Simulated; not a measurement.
# Calculated records

### The 1T-CdF2 bilayer (AA) between two gates

The cell holds 6 atoms: 4 F and 2 Cd. Its edges and angles: a = 3.536 Å, b = 3.536 Å, c = 43.675 Å, α = 90.0°, β = 90.0°, γ = 120.0°. Regions: layer 1: 1T-CdF2, 3 atoms (2 F and 1 Cd); layer 2: 1T-CdF2, 3 atoms (2 F and 1 Cd). Vacuum lies along c.

* method: plane-wave DFT, PBE-D3(BJ), built-in PAW (and 2 further levels or steps)
* program: unnamed code
* settings of one run: cutoff 420 eV, 30×30×1 k-mesh, Fermi-Dirac occupations, smearing width 0.02585 eV, 2 layers, stack 1T-CdF2 bilayer (AA), gates two, opposite, displacement field 0, distance from the layer to a gate 4.5 Å
* cost: 9 runs, 10 min in all on 4 threads of Arm Neoverse V2, shared host (the runs of this entry)
* notes: The program’s warnings: xc potential rough in thin density. Spin-orbit coupling is left out, which matters for the bands of elements this heavy.
* gap with uncharged gates: 3.51 eV
* electrostatic distance between the gates: 10.6 Å
* geometric distance between the gates: 15.3 Å
* gap at 3.62 V/nm: 3.06 eV

The gap goes from 3.51 to 3.06 eV at 3.6 V/nm. The layers screen the field: the voltage is that of a vacuum gap 4.7 Å narrower than the real distance.

[Hosts, paths, dates, database ids (printed as entryN), source tags and the programs' standing remarks are cut or masked in the printed files.]

[Maps of the electrostatic potential energy from the program leave out the sawtooth potential of an applied field or a dipole correction, so their vacuum need not be flat; planar profiles and work functions include it.]
